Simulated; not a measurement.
Records of electronic-structure calculations.

```
A hypothetical structure for TiMn6Sb
1.0
     4.12491    0.00000    0.00000
     0.00000    2.96210    4.19017
     0.00000   -2.96210    4.19017
Sb Mn Ti
1 6 1
Direct
  0.50000 0.63175 0.63175
  0.50000 0.12805 0.12805
  0.50000 0.62338 0.13904
  0.50000 0.13904 0.62338
  0.00000 0.36603 0.36603
  0.00000 0.88570 0.35667
  0.00000 0.35667 0.88570
  0.00000 0.87568 0.87568
# method: DFT, PBE, plane-wave PAW, files of the set soft_1, scalar-relativistic, ferromagnetic start, cell and ions relaxed at zero pressure; PAW set soft_1
# program: unnamed code
# settings: cutoff 420 eV, 6×6×6 k-mesh, Fermi-Dirac occupations, smearing width 0.05 eV, collinear spin, PAW set soft 1, starting moments 0 4 4 4 4 4 4 1 μB
# cost: 1 run, 20 min in all on 4 threads of Arm Neoverse V1, shared host (the runs of this entry)
# notes: The run is spin-polarised, with a total moment of -0.97 μB a cell (absolute 7.49). The program’s warnings: seeded moment not kept. Spin-orbit coupling is left out, which can matter for elements this heavy.
# space group, relaxed: Amm2
# conventional cell: a = 4.125, b = 5.924, c = 8.380 Å; α = 90.0°, β = 90.0°, γ = 90.0°
# volume per atom: 12.80 Å³ (guess 14.15)
# total moment: 0.97 μB in the cell of 8 atoms
```

[Logs are printed without paths, hosts, clocks, repeated set-up lines and the standing remarks that a program may print on its own settings, such as how far it seeks lower states.]

[Hosts, paths, dates, database ids (printed as entryN), source tags and the programs' standing remarks are cut or masked in the printed files.]
